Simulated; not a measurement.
The system is armchair SiC nanoribbon (N = 9, H edges).

The structure is that after relaxation.

The cell holds 22 atoms: 9 Si, 9 C and 4 H. Cell: a = 21.861 Å, b = 7.000 Å, c = 5.274 Å, α = 90.0°, β = 90.0°, γ = 90.0°. Vacuum lies along a and b. The structure's axis is c.

```xyz
22
Lattice="21.8610 0.0000 0.0000 0.0000 7.0000 0.0000 0.0000 0.0000 5.2741" Properties=species:S:1:pos:R:3
Si    4.7462    3.5000    0.0266
Si    7.8246    3.5000   -0.0049
Si   10.9305    3.5000    5.2656
Si   14.0364    3.5000   -0.0049
Si   17.1148    3.5000    0.0266
C     4.7030    3.5000    1.7608
C     7.8118    3.5000    1.7651
C    10.9305    3.5000    1.7629
C    14.0492    3.5000    1.7651
C    17.1580    3.5000    1.7608
H     3.7580    3.5000    2.3025
H    18.1029    3.5000    2.3025
Si    6.2492    3.5000    2.6274
Si    9.3724    3.5000    2.6286
Si   12.4886    3.5000    2.6286
Si   15.6118    3.5000    2.6274
C     6.2690    3.5000    4.4015
C     9.3768    3.5000    4.3989
C    12.4842    3.5000    4.3989
C    15.5920    3.5000    4.4015
H     3.4668    3.5000    4.5358
H    18.3942    3.5000    4.5358
```

Method: DFT PBE, plane waves, PAW; relaxation at a fixed period. Settings: stretch 0.98, cutoff 420 eV, 1×1×12 k-mesh, Fermi-Dirac occupations, smearing width 0.05 eV, PAW set soft 2. Values taken over the cell's volume include its vacuum.

**Question.** What does the calculation give for the electronic bands?

The 76 valence electrons fill 38 bands exactly, which allows a gap. On this path the gap is direct, 2.42 eV, with the valence top at Γ and the conduction bottom at Γ.

The electronic bands at the labelled points (eV, zero at the Fermi level):

| point | band 35 | band 36 | band 37 | band 38 | band 39 | band 40 | band 41 | band 42 |
| --- | --- | --- | --- | --- | --- | --- | --- | --- |
| Γ | -1.76 | -1.50 | -1.34 | -1.18 | 1.24 | 1.30 | 1.48 | 1.53 |
| halfway | -2.29 | -2.05 | -1.83 | -1.61 | 1.32 | 1.60 | 1.90 | 2.00 |
| Z | -2.82 | -2.34 | -2.17 | -1.91 | 1.26 | 1.61 | 1.91 | 2.64 |

Run time: 83 s on 4 threads of Intel Xeon Platinum 8375C at 2.90GHz (Ice Lake), shared host (relaxation of atoms and bands, PBE, Si9H4C9, 22 atoms, k-mesh 1×1×12, cutoff 420 eV).

[Logs are printed without paths, hosts, clocks, repeated set-up lines and the standing remarks that a program may print on its own settings, such as how far it seeks lower states.]

[Hosts, paths, dates, database ids (printed as entryN), source tags and the programs' standing remarks are cut or masked in the printed files.]
